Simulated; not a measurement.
# Simulated STM of Au(111)-(√3×√3)R30°-Mn surface alloy, part 2 of 3

Wanted: filled- and empty-state images of Au(111)-(√3×√3)R30°-Mn surface alloy.

Plane-wave DFT, PBE, built-in PAW (the session's first sound run).

So far, work function, upper face (eV): step 2 (relaxing the slab) 5.00.

### Step 3. Band densities for the images

This step: plane-wave DFT, PBE, built-in PAW; Tersoff-Hamann images.

In the Tersoff-Hamann model the current follows the density of the states between the Fermi level and the bias, at the tip's place. That density is a faint tail, so the mesh is dense, empty bands are added and converged tightly, and narrow windows give the spectrum.

The input, input.yaml:

```yaml
crystal:
  lattice:
    - [4.9969590753, 0.0, 0.0]
    - [2.4984795376, 4.3274935009, 0.0]
    - [0.0, 0.0, 24.4147672949]
  atoms:
    - { symbol: Au, position: [0.0, 0.0, 0.3481499495] }
    - { symbol: Au, position: [0.3333333333, 0.3333333333, 0.3481499495] }
    - { symbol: Au, position: [0.6666666667, 0.6666666667, 0.3481499495] }
    - { symbol: Au, position: [1.7e-09, 0.6666666667, 0.4446320936] }
    - { symbol: Au, position: [0.3333333317, 1.7e-09, 0.4446320936] }
    - { symbol: Au, position: [0.6666666667, 0.3333333317, 0.4446320936] }
    - { symbol: Au, position: [-0.0031105925, 0.3364439258, 0.5455840523] }
    - { symbol: Au, position: [0.3364439258, 0.6666666667, 0.5455840523] }
    - { symbol: Au, position: [0.6666666667, -0.0031105925, 0.5455840523] }
    - { symbol: Au, position: [0.0, 0.0, 0.6475902074] }
    - { symbol: Au, position: [0.3333333333, 0.3333333333, 0.6475902074] }
    - { symbol: Mn, position: [0.6666666667, 0.6666666667, 0.6416156177], spin: 3.5 }
magnetization:
  spin_polarized: true
kpoints:
  mp_grid: { grid: [18, 18, 1] }
hamiltonian:
  xc: pbe
scf:
  occupations: { method: fermi_dirac, width: 0.05 }
  convergence: { dr2_threshold: 1.0e-09 }
  n_extra_bands: 25
efield:
  axis: 3
  dipole_correction: true
  ramp_position: 0.97
  ramp_width: 0.06
output:
  band_densities:
    - { e_range: [-0.3, 0] }
    - { e_range: [-1.0, 0] }
    - { e_range: [-2.0, 0] }
    - { e_range: [0, 0.3] }
    - { e_range: [0, 1.0] }
    - { e_range: [0, 2.0] }
    - { e_range: [-2.0, -1.8] }
    - { e_range: [-1.8, -1.6] }
    - { e_range: [-1.6, -1.4] }
    - { e_range: [-1.4, -1.2] }
    - { e_range: [-1.2, -1.0] }
    - { e_range: [-1.0, -0.8] }
    - { e_range: [-0.8, -0.6] }
    - { e_range: [-0.6, -0.4] }
    - { e_range: [-0.4, -0.2] }
    - { e_range: [-0.2, 0.0] }
    - { e_range: [0.0, 0.2] }
    - { e_range: [0.2, 0.4] }
    - { e_range: [0.4, 0.6] }
    - { e_range: [0.6, 0.8] }
    - { e_range: [0.8, 1.0] }
    - { e_range: [1.0, 1.2] }
    - { e_range: [1.2, 1.4] }
    - { e_range: [1.4, 1.6] }
    - { e_range: [1.6, 1.8] }
    - { e_range: [1.8, 2.0] }
  band_residual_tolerance: 0.0001
  dos: { projected: true, e_range: [-5, 4] }
  write_potential: true
  write_density: true
  volumetric_format: npy
```

The run is started by

```sh
$ dft run input.yaml --threads 4 --pin off --max-ram 12288MiB --backend cpu --events-out ev --progress --plain --runs-dir out
```

Numbers of over 12 decimals in the logs are rounded to 6 here.

Log:

```text
[...]
Crystal: 12 atoms, lattice volume = 527.952 Å³
Basis set: ecut = 420 eV, 10395 PW (Γ)
Bands: 137, of which v1, the nominal top of the filled ones, is band 112 counted from 1 (111 counted from 0)
Symmetry: 6 space group operations
k-points: 37 of 324 (time reversal used)
[...]
Starting moments: Σ|m| = 3.5 μB on 1 of 12 sites
[...]
SCF iter   1: F=—  HF=-148542.028487 eV  |F-HF|=—  |Δ(HF+E_count)|=         —  Δρ=2.88e-2 (↑2.88e-2 ↓2.35e-2)  dr2=1.78e1  dr2_m=8.82e-1  M=4.190 μB ∫|m|=4.454 μB  β_m=1.00  ethr=3.10e-3  p=-0.000 e·Å  D=-2.50e-6 V/Å  ΔV_dip=0.00 eV  dr2_dipole=1.33e0  V_vac-E_F(+/−)=4.40/4.40 eV  ⟨swp⟩=6.8  Hψ=40689  notcnv=0  defer=300
[...]
SCF iter  13: F=-148539.427520 eV  HF=-148539.427520 eV  |F-HF|=1.16e-10  |Δ(HF+E_count)|=   1.51e-9  Δρ=8.99e-8 (↑8.99e-8 ↓8.42e-8)  dr2=6.31e-11  dr2_m=1.92e-11  M=4.422 μB ∫|m|=4.750 μB  ethr=1.00e-12  p=0.020 e·Å  D=6.95e-3 V/Å  ΔV_dip=-0.17 eV  dr2_dipole=2.75e-12  V_vac-E_F(+/−)=4.98/5.15 eV  ⟨swp⟩=17.9  Hψ=50102  notcnv=0
SCF 1 converged in 13 iterations: F = -148539.427520 eV  dr2 = 6.31e-11
[...]
SCF converged after 13 iterations
Magnetization: 4.4219 μB (114.2110 up, 109.7890 down)
Absolute magnetization: 4.7585 μB (∫|ρ↑−ρ↓|, with the PAW one-centre terms)
[...]
Per-site moments (μB) at R_I (Å): [(-0.000575464, 1.190061), (-0.000575464, 1.190061), (-0.00206243, 1.190061), (-0.00131421, 1.190061), (-0.00131421, 1.190061), (-0.00131421, 1.190061), (0.013554, 1.178955), (0.013554, 1.178955), (0.013554, 1.178955), (0.016164, 1.190061), (0.016164, 1.190061), (4.226963, 1.182657)]
Free energy (F): -148539.427520 eV
[...]
Internal energy: -148539.393275 eV  (E = F + TS)
E sigma→0 (E₀):  -148539.410398 eV
Entropy (-TS):   -0.034246 eV (-2.854 meV/atom)
Fermi energy:    4.619769 eV
Dipole field:    D = 0.006956 V/Å  (p = 0.020294 e·Å, saw-weighted, corrected)
Work function:   Φ+ = 4.9796 eV   Φ− = 5.1494 eV
[...]
--- Band table (eV; the first three rows and the last of 74) ---
  k-point 0 ↑: bands = [... 108 lower, 2.4864, 2.5967, 2.5967, 3.2730, 4.5955, 7.4547, 7.4547, 7.5700, ... 21 higher]
  k-point 1 ↑: bands = [... 108 lower, 2.5518, 2.5532, 2.5976, 3.3454, 4.6949, 6.9207, 7.2373, 7.3265, ... 21 higher]
  k-point 2 ↑: bands = [... 108 lower, 2.5913, 2.6132, 2.6698, 3.5243, 4.9607, 6.2357, 6.9689, 7.0136, ... 21 higher]
  k-point 36 ↓: bands = [... 108 lower, 2.6724, 3.8001, 3.8001, 4.0643, 5.2479, 5.2479, 5.4647, 5.9289, ... 21 higher]
--- Band densities, each state counted as filled ---
  window                                       electrons  max residual (eV)  cut levels
  e_range: [-0.3, 0]                 0.641975 + 0.675926             1.5e-6           0
  e_range: [-1, 0]                   1.975309 + 2.175926             1.5e-6           0
  e_range: [-2, 0]                   7.154321 + 6.250000             2.0e-6           0
  e_range: [0, 0.3]                  0.518519 + 1.000000             6.4e-6           0
  e_range: [0, 1]                    2.027778 + 2.861111             3.1e-5           0
  e_range: [0, 2]                    3.768519 + 7.493827             3.2e-5           0
  e_range: [-2, -1.8]                2.592593 + 1.941358             2.0e-6           0
  e_range: [-1.8, -1.6]              1.500000 + 0.879630             1.7e-6           0
  e_range: [-1.6, -1.4]              0.379630 + 0.435185             1.8e-6           0
  e_range: [-1.4, -1.2]              0.373457 + 0.419753             1.6e-6           0
  e_range: [-1.2, -1]                0.333333 + 0.398148             1.5e-6           0
  e_range: [-1, -0.8]                0.425926 + 0.382716             1.5e-6           0
  e_range: [-0.8, -0.6]              0.407407 + 0.500000             1.3e-6           0
  e_range: [-0.6, -0.4]              0.277778 + 0.376543             1.3e-6           0
  e_range: [-0.4, -0.2]              0.462963 + 0.481481             1.5e-6           0
  e_range: [-0.2, 0]                 0.401235 + 0.435185             1.2e-6           0
  e_range: [0, 0.2]                  0.314815 + 0.577160             5.9e-6           0
  e_range: [0.2, 0.4]                0.407407 + 0.682099             6.4e-6           0
  e_range: [0.4, 0.6]                0.407407 + 0.583333             3.1e-5           0
  e_range: [0.6, 0.8]                0.351852 + 0.456790             3.1e-5           0
  e_range: [0.8, 1]                  0.546296 + 0.561728             3.0e-5           0
  e_range: [1, 1.2]                  0.222222 + 1.194444             2.6e-5           0
  e_range: [1.2, 1.4]                0.583333 + 1.206790             3.2e-5           0
  e_range: [1.4, 1.6]                0.231481 + 0.898148             2.1e-5           0
  e_range: [1.6, 1.8]                0.481481 + 0.842593             1.7e-5           0
  e_range: [1.8, 2]                  0.222222 + 0.490741             1.4e-5           0
```

It took 6.1 min on 4 threads of Arm Neoverse V1, shared host; peak memory 5.4 GiB; 24 min of CPU time.

Reading the cycles: dr2 is the Hartree energy of the density residual (eV), the measure of convergence; HF is the Harris–Foulkes estimate of the energy, which meets the free energy F at convergence.

Numbers from this step:

```
energy at zero smearing        : -148539.4104 eV
total moment                   : 4.422 μB
work function, upper face      : 4.980 eV
work function, lower face      : 5.149 eV
dipole along the normal        : 0.02029 e·Å
decay constant at -0.3 V       : 1.234 Å⁻¹
decay constant at -1 V         : 1.244 Å⁻¹
decay constant at -2 V         : 1.268 Å⁻¹
decay constant at +0.3 V       : 1.168 Å⁻¹
decay constant at +1 V         : 1.130 Å⁻¹
decay constant at +2 V         : 1.049 Å⁻¹
step between the vacuum levels : -0.1698 eV
```

Tip height over the top atom over a1 and a2. Constant current at the density 3.875e-06 e/Å^3, sample bias +1 V.

Values in Å, 12 rows by 16 columns, each cell a mean:
```
5.017 5.017 5.015 5.011 5.004 4.997 4.991 4.986 4.984 4.984 4.986 4.990 4.997 5.004 5.010 5.015
5.014 5.016 5.015 5.011 5.004 4.996 4.988 4.981 4.975 4.973 4.975 4.979 4.986 4.993 5.002 5.009
5.007 5.012 5.013 5.010 5.005 4.997 4.988 4.979 4.970 4.966 4.964 4.967 4.973 4.981 4.990 4.999
5.001 5.008 5.011 5.011 5.007 5.000 4.992 4.982 4.972 4.965 4.962 4.962 4.966 4.973 4.982 4.992
4.996 5.005 5.010 5.012 5.011 5.006 4.999 4.990 4.980 4.972 4.966 4.963 4.964 4.969 4.977 4.986
4.994 5.003 5.010 5.014 5.014 5.012 5.007 4.999 4.990 4.982 4.975 4.970 4.969 4.972 4.977 4.985
4.995 5.003 5.010 5.014 5.017 5.017 5.015 5.010 5.003 4.995 4.989 4.984 4.981 4.981 4.983 4.988
4.999 5.004 5.010 5.014 5.017 5.018 5.018 5.015 5.011 5.005 5.000 4.995 4.992 4.991 4.991 4.994
5.005 5.008 5.010 5.013 5.016 5.017 5.017 5.017 5.015 5.012 5.009 5.007 5.005 5.004 5.003 5.004
5.011 5.011 5.012 5.012 5.013 5.014 5.014 5.014 5.014 5.013 5.012 5.011 5.011 5.011 5.011 5.011
5.017 5.015 5.014 5.011 5.009 5.007 5.006 5.006 5.006 5.006 5.008 5.010 5.012 5.014 5.016 5.017
5.019 5.017 5.015 5.011 5.006 5.002 4.999 4.997 4.996 4.997 4.999 5.003 5.007 5.012 5.016 5.018
```
Columns: a1 from 0 to 0.944; rows upwards: a2 from 0 to 0.944.

Tip height over the top atom over a1 and a2. Constant current at the density 1.310e-05 e/Å^3, sample bias +2 V.

Ten even steps from '0' (4.976 Å) to '9' (5.046 Å):
```
000122345555432210
000123456777654321
100123457788775432
110012457899987542
210012357899998753
321012346799999764
321001235789999875
421100124578999875
432100123457788775
432100012345677765
322100001223455554
321100000112334443
221000000011222332
111000000000111222
100001111100001111
000011122211100000
000112223322210000
000112334443321100
```
Columns: a1 from 0 to 0.944; rows upwards: a2 from 0 to 0.944.

Tip height over the top atom over a1 and a2. Constant current at the density 6.023e-07 e/Å^3, sample bias -0.3 V, tip polarisation 0.4 along the up spin.

Ten even steps from '_' (4.93 Å) to '@' (5.03 Å):
```
@@@@@@%%%%##**++========++**##%%%%@@
@@@@@@%%%%**++==----------==++**%%%%
%%@@@@%%%%**++==--::....::--==++**%%
%%%%@@%%%%##++==--....__....--==++##
##%%%%%%%%##**==--..________..--==**
**##%%%%%%##**++--::..______..::--++
**##%%%%%%%%##**==--..________..--==
++##%%%%@@%%%%##++==--....__....--==
++**%%%%@@@@%%%%**++==--::....::--==
++**%%%%@@@@@@%%%%**++==----------==
**##%%%%@@@@@@@@%%%%##**++========++
**##%%%%@@@@@@@@@@%%%%##****++++++**
####%%%%@@@@@@@@@@@@%%%%######****##
%%%%%%%%@@@@@@@@@@@@@@%%%%%%%%%%%%%%
%%%%%%%%%%%%%%%%%%%%%%%%%%%%%%%%%%%%
@@@@@@%%%%%%%%%%%%%%%%%%%%%%@@@@@@@@
@@@@@@%%%%######****######%%%%@@@@@@
@@@@@@%%%%##****++++++****##%%%%@@@@
```
Columns: a1 from 0 to 0.944; rows upwards: a2 from 0 to 0.944.

Tip height over the top atom over a1 and a2. Constant current at the density 2.670e-04 e/Å^3, sample bias -1 V, tip polarisation 0.4 along the up spin.

Values in Å, 12 rows by 16 columns, each cell a mean:
```
3.09 3.09 3.07 3.04 3.01 2.97 2.95 2.93 2.93 2.93 2.93 2.95 2.97 3.01 3.04 3.07
3.06 3.07 3.06 3.04 3.01 2.97 2.94 2.92 2.91 2.90 2.90 2.91 2.93 2.96 3.00 3.03
3.01 3.03 3.04 3.03 3.00 2.97 2.94 2.91 2.90 2.89 2.89 2.89 2.90 2.92 2.95 2.98
2.98 3.01 3.02 3.02 3.01 2.98 2.95 2.92 2.90 2.89 2.88 2.88 2.89 2.90 2.92 2.95
2.97 3.00 3.02 3.03 3.03 3.01 2.98 2.95 2.92 2.90 2.89 2.89 2.89 2.89 2.91 2.93
2.97 3.00 3.03 3.05 3.06 3.04 3.02 2.99 2.95 2.92 2.90 2.90 2.89 2.90 2.91 2.93
2.97 3.00 3.04 3.07 3.08 3.08 3.07 3.04 3.00 2.97 2.94 2.92 2.92 2.92 2.93 2.94
2.97 3.00 3.03 3.06 3.09 3.10 3.09 3.07 3.04 3.00 2.98 2.96 2.95 2.95 2.95 2.96
3.00 3.01 3.02 3.04 3.07 3.08 3.09 3.08 3.06 3.03 3.01 3.00 3.00 3.00 3.01 3.00
3.04 3.03 3.02 3.03 3.04 3.05 3.06 3.06 3.05 3.04 3.02 3.02 3.03 3.04 3.05 3.05
3.08 3.07 3.04 3.02 3.01 3.01 3.01 3.02 3.02 3.01 3.01 3.02 3.03 3.06 3.08 3.09
3.10 3.09 3.06 3.03 3.00 2.98 2.97 2.97 2.97 2.97 2.98 2.99 3.01 3.04 3.07 3.09
```
Columns: a1 from 0 to 0.944; rows upwards: a2 from 0 to 0.944.

Density over a1 and a2. Constant height 5 Å over the top atom, sample bias +2 V, tip polarisation 0.4 along the up spin.

Values in units of 1e-5 e/Å³, 12 rows by 16 columns, each cell a mean:
```
1.2 1.2 1.2 1.2 1.2 1.2 1.3 1.3 1.3 1.3 1.3 1.3 1.2 1.2 1.2 1.2
1.2 1.2 1.2 1.2 1.2 1.3 1.3 1.3 1.3 1.3 1.3 1.3 1.3 1.3 1.2 1.2
1.2 1.2 1.2 1.2 1.2 1.2 1.3 1.3 1.3 1.3 1.3 1.3 1.3 1.3 1.3 1.2
1.2 1.2 1.2 1.2 1.2 1.2 1.3 1.3 1.3 1.3 1.3 1.3 1.3 1.3 1.3 1.3
1.2 1.2 1.2 1.2 1.2 1.2 1.2 1.3 1.3 1.3 1.3 1.3 1.3 1.3 1.3 1.3
1.3 1.2 1.2 1.2 1.2 1.2 1.2 1.2 1.3 1.3 1.3 1.3 1.3 1.3 1.3 1.3
1.2 1.2 1.2 1.2 1.2 1.2 1.2 1.2 1.2 1.3 1.3 1.3 1.3 1.3 1.3 1.3
1.2 1.2 1.2 1.2 1.2 1.2 1.2 1.2 1.2 1.2 1.2 1.3 1.3 1.3 1.3 1.3
1.2 1.2 1.2 1.2 1.2 1.2 1.2 1.2 1.2 1.2 1.2 1.2 1.2 1.2 1.2 1.2
1.2 1.2 1.2 1.2 1.2 1.2 1.2 1.2 1.2 1.2 1.2 1.2 1.2 1.2 1.2 1.2
1.2 1.2 1.2 1.2 1.2 1.2 1.2 1.2 1.2 1.2 1.2 1.2 1.2 1.2 1.2 1.2
1.2 1.2 1.2 1.2 1.2 1.2 1.2 1.2 1.3 1.2 1.2 1.2 1.2 1.2 1.2 1.2
```
Columns: a1 from 0 to 0.944; rows upwards: a2 from 0 to 0.944.

Local density of states 4 A over the top atom against energy, zero at the Fermi level; values in e/(Å³ eV):

```tsv
energy (eV)	mean over the cell	over Mn (atom 12)	over Au (atom 10)
-1.90	7.0e-6	5.0e-6	8.8e-6
-1.70	8.7e-6	5.4e-6	1.1e-5
-1.50	5.6e-6	3.4e-6	7.3e-6
-1.30	1.3e-5	1.0e-5	1.5e-5
-1.10	2.2e-5	1.6e-5	2.5e-5
-0.90	2.3e-5	1.6e-5	2.8e-5
-0.70	2.5e-5	1.9e-5	2.9e-5
-0.50	2.2e-5	1.6e-5	2.7e-5
-0.30	2.5e-5	1.7e-5	3.0e-5
-0.10	2.2e-5	1.6e-5	2.6e-5
0.10	3.3e-5	2.6e-5	3.9e-5
0.30	4.4e-5	3.7e-5	4.8e-5
0.50	4.9e-5	4.3e-5	5.2e-5
0.70	2.2e-5	2.1e-5	2.4e-5
0.90	4.2e-5	4.0e-5	4.4e-5
1.10	3.0e-5	3.3e-5	2.8e-5
1.30	7.1e-5	9.4e-5	6.2e-5
1.50	9.0e-5	1.2e-4	7.7e-5
1.70	9.4e-5	1.3e-4	8.2e-5
1.90	6.8e-5	8.1e-5	6.4e-5
```

Table of spin polarisation of the vacuum states at 4 A by energy, zero at the Fermi level:

```tsv
energy (eV)	mean over the cell	over Mn (atom 12)	over Au (atom 10)
-1.90	-0.226	-0.00783	-0.239
-1.70	-0.0553	0.316	-0.146
-1.50	0.0221	0.260	-0.0478
-1.30	0.0471	0.257	-0.0364
-1.10	-0.264	-0.0752	-0.327
-0.90	-0.106	0.134	-0.181
-0.70	-0.0197	0.193	-0.0947
-0.50	-0.0466	0.224	-0.135
-0.30	-0.0698	0.224	-0.153
-0.10	0.160	0.561	0.0327
0.10	-0.0961	0.156	-0.179
0.30	0.125	0.295	0.0831
0.50	-0.0115	0.0818	-0.0202
0.70	0.362	0.581	0.295
0.90	0.548	0.598	0.531
1.10	-0.0173	-0.122	0.0781
1.30	-0.231	-0.376	-0.118
1.50	-0.508	-0.643	-0.395
1.70	-0.0149	-0.223	0.144
1.90	-0.258	-0.387	-0.171
```

States from -2 to 0 eV. Table of planar mean of the window's density by height over the top atom:

```tsv
height over the top atom (Å)	planar mean of the window's density (e/Å³)
1.50	0.0134
1.75	0.00796
2.00	0.00455
2.25	0.00255
2.50	0.00141
2.75	7.8e-4
3.00	4.2e-4
3.25	2.3e-4
3.50	1.2e-4
3.75	6.5e-5
4.00	3.5e-5
4.25	1.8e-5
4.50	9.6e-6
4.75	5.1e-6
5.00	2.7e-6
5.25	1.4e-6
5.50	7.3e-7
5.75	3.8e-7
6.00	2.0e-7
6.25	1.1e-7
6.50	5.5e-8
6.75	2.9e-8
7.00	1.5e-8
```

Projected DOS per atom over height of the atomic layer and energy from the Fermi level. Layers: Au3 Au3 Au3 MnAu2 from below.

Values in states/eV, 22 rows by 4 columns, each cell a mean:
```
0.19 0.22 0.21 0.15
0.16 0.16 0.14 0.18
0.12 0.14 0.13 0.17
0.14 0.18 0.17 0.23
0.16 0.18 0.18 0.35
0.17 0.20 0.21 0.74
0.20 0.18 0.21 1.55
0.22 0.23 0.22 0.67
0.25 0.23 0.22 0.52
0.26 0.26 0.24 0.48
0.28 0.25 0.26 0.38
0.30 0.27 0.29 0.35
0.31 0.27 0.30 0.34
0.75 0.43 0.39 0.44
2.52 2.72 2.00 1.53
2.66 2.18 1.96 2.84
2.60 1.81 1.81 2.90
2.29 1.50 2.06 2.59
2.52 1.54 1.83 2.37
3.06 2.54 2.53 2.30
2.32 2.18 2.37 1.88
1.46 2.25 2.25 1.48
```
Columns: height of the atomic layer (Å) from 8.5 to 15.8; rows upwards: energy from the Fermi level (eV) from -4.97 to 3.92.

Spin density in the ca plane at fractional y = 0.667, with atoms of Au and Mn within 0.2 Å of it.

Ten even steps from '0' (0.0 e/Å³) to '9' (5.8 e/Å³), each cell a mean:
```
00000000000000000000000000000000000000000000
00000000000000000000000000000000000000000000
00000000000000000000000002100000000000000000
00000000000000000000000039610000000000000000
00000000000000000000000039610000000000000000
00000000000000000000000012200000000000000000
00000000000000000000000000000000000000000000
00000000000000000000000000000000000000000000
00000000000000000000000000000000000000000000
00000000000000000000000000000000000000000000
00000000000000000000000000000000000000000000
00000000000000000000000000000000000000000000
00000000000000000000000000000000000000000000
```
Columns run along c (16.0 Å, from fractional 0.27 to 0.92 of the cell), rows up along a (5.0 Å). Atoms in or near the plane, at fractional coordinates: Au at (0.35, 0.67), Au at (0.44, 0.00), Au at (0.55, 0.34), Mn at (0.64, 0.67).

Band density in the ca plane at fractional y = 0.667, with atoms of Au and Mn within 0.2 Å of it.

Ten steps, logarithmic in the rise over the least value, from '0' (0.00 Å⁻³) to '9' (0.14 Å⁻³), each cell a mean:
```
01122222234565532222222223332210000000000000
01223333223454322222222334433210000000000000
01234554212333221222233357643210000000000000
01344665311222211222333479853210000000000000
01344665311222211222333479853210000000000000
01234554212222212233333457643210000000000000
01223443212222222345433334433210000000000000
01122222212222223556543333332210000000000000
01122222112222223567653223332210000000000000
01122222112222222356543222332211000000000000
01122222222343222344432222332211000000000000
01122222224465432233322222332211000000000000
01122222235676532222222223332210000000000000
```
Columns run along c (16.0 Å, from fractional 0.27 to 0.92 of the cell), rows up along a (5.0 Å). Atoms in or near the plane, at fractional coordinates: Au at (0.35, 0.67), Au at (0.44, 0.00), Au at (0.55, 0.34), Mn at (0.64, 0.67).

Band density in the ca plane at fractional y = 0.667, with atoms of Au and Mn within 0.2 Å of it.

Ten steps, logarithmic in the rise over the least value, from '0' (0.00 Å⁻³) to '9' (0.36 Å⁻³), each cell a mean:
```
01222322234576532222222233333211000000000000
01233443223454422222333334433210000000000000
11334564212333222222333347643210000000000000
12345675311222211222333479853210000000000000
12345676411222211222333479853210000000000000
11344564212222222233333357643210000000000000
01233443212222223455433344433210000000000000
01223332212222223567543333333211000000000000
01122222112222224667653223333211000000000000
01222322212232223456553223333221000000000000
01223322223444322345432223333221000000000000
01222322234565432233322223333221000000000000
01222222235676542222222223333211000000000000
```
Columns run along c (16.0 Å, from fractional 0.27 to 0.92 of the cell), rows up along a (5.0 Å). Atoms in or near the plane, at fractional coordinates: Au at (0.35, 0.67), Au at (0.44, 0.00), Au at (0.55, 0.34), Mn at (0.64, 0.67).

By hand: a state at energy E under a flat barrier decays with κ = 0.512 √(barrier in eV) Å⁻¹. For the window at +0.3 V the mean barrier is 4.98 − (+0.15) = 4.83 eV, so κ = 1.13 Å⁻¹ for states at the zone centre; the fit gives 1.17 Å⁻¹. It is larger, as for states with momentum along the surface, which decay faster.

Over the biases and setpoints the corrugation runs from 0.059 to 0.31 Å.

(Continued in part 3 of 3.)

[Logs are printed without paths, hosts, clocks, repeated set-up lines and the standing remarks that a program may print on its own settings, such as how far it seeks lower states.]

[Hosts, paths, dates, database ids (printed as entryN), source tags and the programs' standing remarks are cut or masked in the printed files.]
